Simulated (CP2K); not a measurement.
# Near-edge X-ray absorption of hexafluoroacetone by TDDFT

Wanted: line positions and strengths at the F K edge of hexafluoroacetone.

Program: CP2K 2026.2. Level of theory: linear-response TDDFT with core-valence separation, all-electron GAPW. Results are calculated unless marked as measured.

Most raw output is cut from this account.

**1. The starting structure**

Bond lengths: O1–C2 1.235 Å, C2–C3 1.493 Å, C3–F4 1.361 Å, C3–F5 1.360 Å, C3–F6 1.360 Å, C2–C7 1.493 Å, C7–F8 1.360 Å, C7–F9 1.361 Å, C7–F10 1.360 Å. Angles: O1–C2–C3 124.3°, O1–C2–C7 124.3°, C3–C2–C7 111.5°, C2–C3–F4 113.1°, C2–C3–F5 112.2°, C2–C3–F6 112.7°, F4–C3–F5 106.1°, F4–C3–F6 106.0°, F5–C3–F6 106.4°, C2–C7–F8 112.1°, C2–C7–F9 113.1°, C2–C7–F10 112.7°, F8–C7–F9 106.1°, F8–C7–F10 106.4°.

**2. Geometry**

The start structure is a rough guess, built from the bonding pattern.

File run.inp:

```
&GLOBAL
  PROJECT mol
  RUN_TYPE GEO_OPT
  PRINT_LEVEL LOW
  PREFERRED_DIAG_LIBRARY SCALAPACK
&END GLOBAL
&MOTION
  &GEO_OPT
    OPTIMIZER BFGS
    MAX_ITER 60
    MAX_FORCE 6.0E-4
    MAX_DR 6.0E-3
    RMS_DR 3.0E-3
  &END GEO_OPT
&END MOTION
&FORCE_EVAL
  &DFT
    BASIS_SET_FILE_NAME BASIS_MOLOPT_UZH
    POTENTIAL_FILE_NAME POTENTIAL_UZH
    CHARGE 0
    &MGRID
      CUTOFF 320
      REL_CUTOFF 40
    &END MGRID
    &SCF
      EPS_SCF 1.0E-6
      MAX_SCF 60
    &END SCF
    &XC
      &XC_FUNCTIONAL PBE
      &END XC_FUNCTIONAL
    &END XC
  &END DFT
  &SUBSYS
    &CELL
      ABC 12 12 12
      PERIODIC XYZ
    &END CELL
    &TOPOLOGY
      &CENTER_COORDINATES
      &END CENTER_COORDINATES
    &END TOPOLOGY
    &COORD
      O     0.161300   -0.443400    1.903300
      C     0.059700   -0.164200    0.704900
      C     1.216500    0.144300   -0.187100
      F     2.368000    0.386200    0.497500
      F     1.493100   -0.878200   -1.040600
      F     1.003800    1.242300   -0.961000
      C    -1.235300   -0.092700   -0.034500
      F    -1.606400    1.189700   -0.296100
      F    -2.270900   -0.653200    0.648500
      F    -1.189900   -0.730700   -1.234800
    &END COORD
    &KIND O
      BASIS_SET TZV2P-MOLOPT-PBE-GTH-q6
      POTENTIAL GTH-PBE-q6
    &END KIND
    &KIND C
      BASIS_SET TZV2P-MOLOPT-PBE-GTH-q4
      POTENTIAL GTH-PBE-q4
    &END KIND
    &KIND F
      BASIS_SET TZV2P-MOLOPT-PBE-GTH-q7
      POTENTIAL GTH-PBE-q7
    &END KIND
  &END SUBSYS
&END FORCE_EVAL
```

On the command line:

```
OMP_NUM_THREADS=2 cp2k.psmp -i run.inp -o run.out
```

Run time: 5.9 min. Hardware: 2 threads of Arm Neoverse V1, shared host; peak memory 0.98 GiB; 11 min of CPU time.

The optimisation converged. Bond lengths (Å): O1–C2 1.206, C2–C3 1.567, C2–C7 1.564, C3–F4 1.352, C3–F5 1.364, C3–F6 1.358, C7–F8 1.364, C7–F9 1.344, C7–F10 1.351.

**3. F K edge, PBEh(45%), aug-cc-pVDZ**

One atom of each bonding pattern is excited: F4 (bonded to C). In this conformer some atoms with the same bonds differ in their surroundings; their lines aren't computed.

File run.inp:

```
&GLOBAL
  PROJECT mol
  RUN_TYPE ENERGY
  PRINT_LEVEL LOW
  PREFERRED_DIAG_LIBRARY SCALAPACK
&END GLOBAL
&FORCE_EVAL
  &DFT
    BASIS_SET_FILE_NAME EMSL_BASIS_SETS
    POTENTIAL_FILE_NAME POTENTIAL
    AUTO_BASIS RI_XAS MEDIUM
    CHARGE 0
    &MGRID
      CUTOFF 300
      REL_CUTOFF 50
      NGRIDS 5
    &END MGRID
    &QS
      METHOD GAPW
    &END QS
    &POISSON
      PERIODIC NONE
      PSOLVER WAVELET
    &END POISSON
    &SCF
      SCF_GUESS ATOMIC
      EPS_SCF 1.0E-07
      MAX_SCF 60
    &END SCF
    &XC
      &XC_FUNCTIONAL
        &HYB_GGA_XC_PBEH
          _BETA 0.45
        &END HYB_GGA_XC_PBEH
      &END XC_FUNCTIONAL
      &HF
        FRACTION 0.45
        &MEMORY
          MAX_MEMORY 6000
        &END MEMORY
      &END HF
    &END XC
    &XAS_TDP
      &DONOR_STATES
        DEFINE_EXCITED BY_INDEX
        ATOM_LIST 4
        STATE_TYPES 1s
        N_SEARCH 10
        LOCALIZE
      &END DONOR_STATES
      TAMM_DANCOFF T
      N_EXCITED 30
      GRID F 150 200
      &KERNEL
        RI_REGION 3
        &XC_FUNCTIONAL
          &HYB_GGA_XC_PBEH
            _BETA 0.45
          &END HYB_GGA_XC_PBEH
        &END XC_FUNCTIONAL
        &EXACT_EXCHANGE
          FRACTION 0.45
        &END EXACT_EXCHANGE
      &END KERNEL
    &END XAS_TDP
    &LOCALIZE
    &END LOCALIZE
  &END DFT
  &SUBSYS
    &CELL
      ABC 13 13 13
      PERIODIC NONE
    &END CELL
    &TOPOLOGY
      &CENTER_COORDINATES
      &END CENTER_COORDINATES
    &END TOPOLOGY
    &COORD
      O     0.169948   -0.388405    1.884399
      C     0.056528   -0.147279    0.707754
      C     1.292815    0.148739   -0.207941
      F     2.380925    0.396297    0.555885
      F     1.514233   -0.925001   -1.019368
      F     1.065836    1.211524   -1.022993
      C    -1.316871   -0.096240   -0.039715
      F    -1.606350    1.208611   -0.309563
      F    -2.313200   -0.654834    0.669073
      F    -1.243863   -0.753411   -1.217531
    &END COORD
    &KIND O
      BASIS_SET aug-cc-pVDZ
      POTENTIAL ALL
    &END KIND
    &KIND C
      BASIS_SET aug-cc-pVDZ
      POTENTIAL ALL
    &END KIND
    &KIND F
      BASIS_SET aug-cc-pVDZ
      POTENTIAL ALL
    &END KIND
  &END SUBSYS
&END FORCE_EVAL
```

Run time: 86 s. Hardware: 2 threads; peak memory 2.5 GiB; 2.6 min of CPU time.

230 basis functions. The leading line of an atom is its first one with 35 % of the strongest within 2.5 eV of its lowest line over the strength cut. The first lines with a strength over 0.0015, states within 0.01 eV together:

```tsv
atom	energy (eV)	states	strength, one atom
F4 (bonded to C)	682.91	1	0.0027
	684.44	1	0.0369
	686.37	1	0.0063
	687.10	1	0.0088
	687.17	1	0.0081
	688.07	1	0.0016
	688.24	1	0.0021
```

On this uncorrected scale the thresholds (GW2X ionisation energy less its shift, from the run below) lie at F4 687.9 eV; lines above them are discretised continuum.

Broadened with Gaussians of full width 0.5 eV, alike atoms added (oscillator strength per eV; rows of zeros left out):

```tsv
E (eV)	sum
682.50	0.001
682.75	0.004
683.00	0.005
683.25	0.001
684.00	0.008
684.25	0.047
684.50	0.066
684.75	0.024
685.00	0.002
686.00	0.003
686.25	0.010
686.50	0.010
686.75	0.009
687.00	0.026
687.25	0.028
687.50	0.010
687.75	0.003
688.00	0.005
688.25	0.007
688.50	0.007
688.75	0.009
689.00	0.005
689.25	0.002
689.50	0.001
689.75	0.001
690.00	0.001
690.25	0.002
690.50	0.006
690.75	0.013
691.00	0.010
691.25	0.004
691.50	0.006
691.75	0.009
692.00	0.008
692.25	0.008
692.50	0.006
692.75	0.004
693.00	0.005
693.25	0.007
```

**4. GW2X correction, F K edge**

Changed: GW2X switched on. The orbitals of the earlier run with this functional and basis are copied in, so most of the SCF is skipped.

Edit run.inp of step 3 so:

```diff
@@ -25,3 +25,3 @@
     &SCF
-      SCF_GUESS ATOMIC
+      SCF_GUESS RESTART
       EPS_SCF 1.0E-07
@@ -64,2 +64,4 @@
       &END KERNEL
+      &GW2X
+      &END GW2X
     &END XAS_TDP
```

It took 33 s on 2 threads; peak memory 2.6 GiB; 60 s of CPU time.

The closing ENERGY line (-785.146 Ha) differs from the SCF total energy (-787.924 Ha); it is printed after the GW2X step and isn't used here.

Against PBEh(45%) in aug-cc-pVDZ, the leading line moves by +6.60 eV, to 691.04 eV.

```tsv
atom	GW2X shift (eV)	core ionisation energy (eV)	leading line (eV)	term value (eV)
F4	6.61	694.53	691.04	3.49
```

**5. Another functional, F K edge**

Changed: functional from PBEh(45%) to PBEh(60%).

Edit run.inp of step 3 so:

```diff
@@ -32,3 +32,3 @@
         &HYB_GGA_XC_PBEH
-          _BETA 0.45
+          _BETA 0.60
         &END HYB_GGA_XC_PBEH
@@ -36,3 +36,3 @@
       &HF
-        FRACTION 0.45
+        FRACTION 0.6
         &MEMORY
@@ -57,3 +57,3 @@
           &HYB_GGA_XC_PBEH
-            _BETA 0.45
+            _BETA 0.60
           &END HYB_GGA_XC_PBEH
@@ -61,3 +61,3 @@
         &EXACT_EXCHANGE
-          FRACTION 0.45
+          FRACTION 0.6
         &END EXACT_EXCHANGE
```

Elapsed: 88 s, on 2 threads; peak memory 2.4 GiB.

For F4 the rule picks another line of the list in the two runs, so no shift is given.

**6. Another basis, F K edge**

Changed: basis from aug-cc-pVDZ to aug-pc-1.

Edit run.inp of step 3 so:

```diff
@@ -90,3 +90,3 @@
     &KIND O
-      BASIS_SET aug-cc-pVDZ
+      BASIS_SET aug-pc-1
       POTENTIAL ALL
@@ -94,3 +94,3 @@
     &KIND C
-      BASIS_SET aug-cc-pVDZ
+      BASIS_SET aug-pc-1
       POTENTIAL ALL
@@ -98,3 +98,3 @@
     &KIND F
-      BASIS_SET aug-cc-pVDZ
+      BASIS_SET aug-pc-1
       POTENTIAL ALL
```

The job ended after 84 s (2 threads; peak memory 2.5 GiB).

Against PBEh(45%) in aug-cc-pVDZ, the leading line moves by -0.77 eV, to 683.67 eV. The next line of F4 over the strength cut lies 1.86 eV higher, against 1.93.

```tsv
atom	energy (eV)	states	strength, one atom
F4 (bonded to C)	682.15	1	0.0028
	683.67	1	0.0381
	685.53	1	0.0065
	686.25	1	0.0078
```

**7. The F K edge level by level**

```tsv
level	exact exchange (%)	F4 (eV)
PBEh(45%)	45	684.44*
PBEh(60%)	60	690.59
PBEh(45%) + GW2X	45	691.04*
```

Leading lines; a star marks one with a weaker line over the strength cut below it.

**8. What came out**

```yaml
f_1s_ionisation_energy_pbeh_45_gw2x: F4 694.53 eV
f_k_edge_leading_lines_pbeh_45_gw2x: F4 691.04 eV
```

Lines are vertical, at one geometry, with no vibrational structure. GW2X ionisation energies and lines can be off by 1 to 2 eV either way, and a good line position may hide errors that cancel. Atoms with the same bonds but other surroundings in this conformer are left out. These values hold no scalar relativity, about 0.7 eV for F 1s. Rydberg lines, and the discretised continuum above threshold, depend on the basis and the box.

[Logs are printed without paths, hosts, clocks, repeated set-up lines and the standing remarks that a program may print on its own settings, such as how far it seeks lower states.]

[Hosts, paths, dates, database ids (printed as entryN), source tags and the programs' standing remarks are cut or masked in the printed files.]
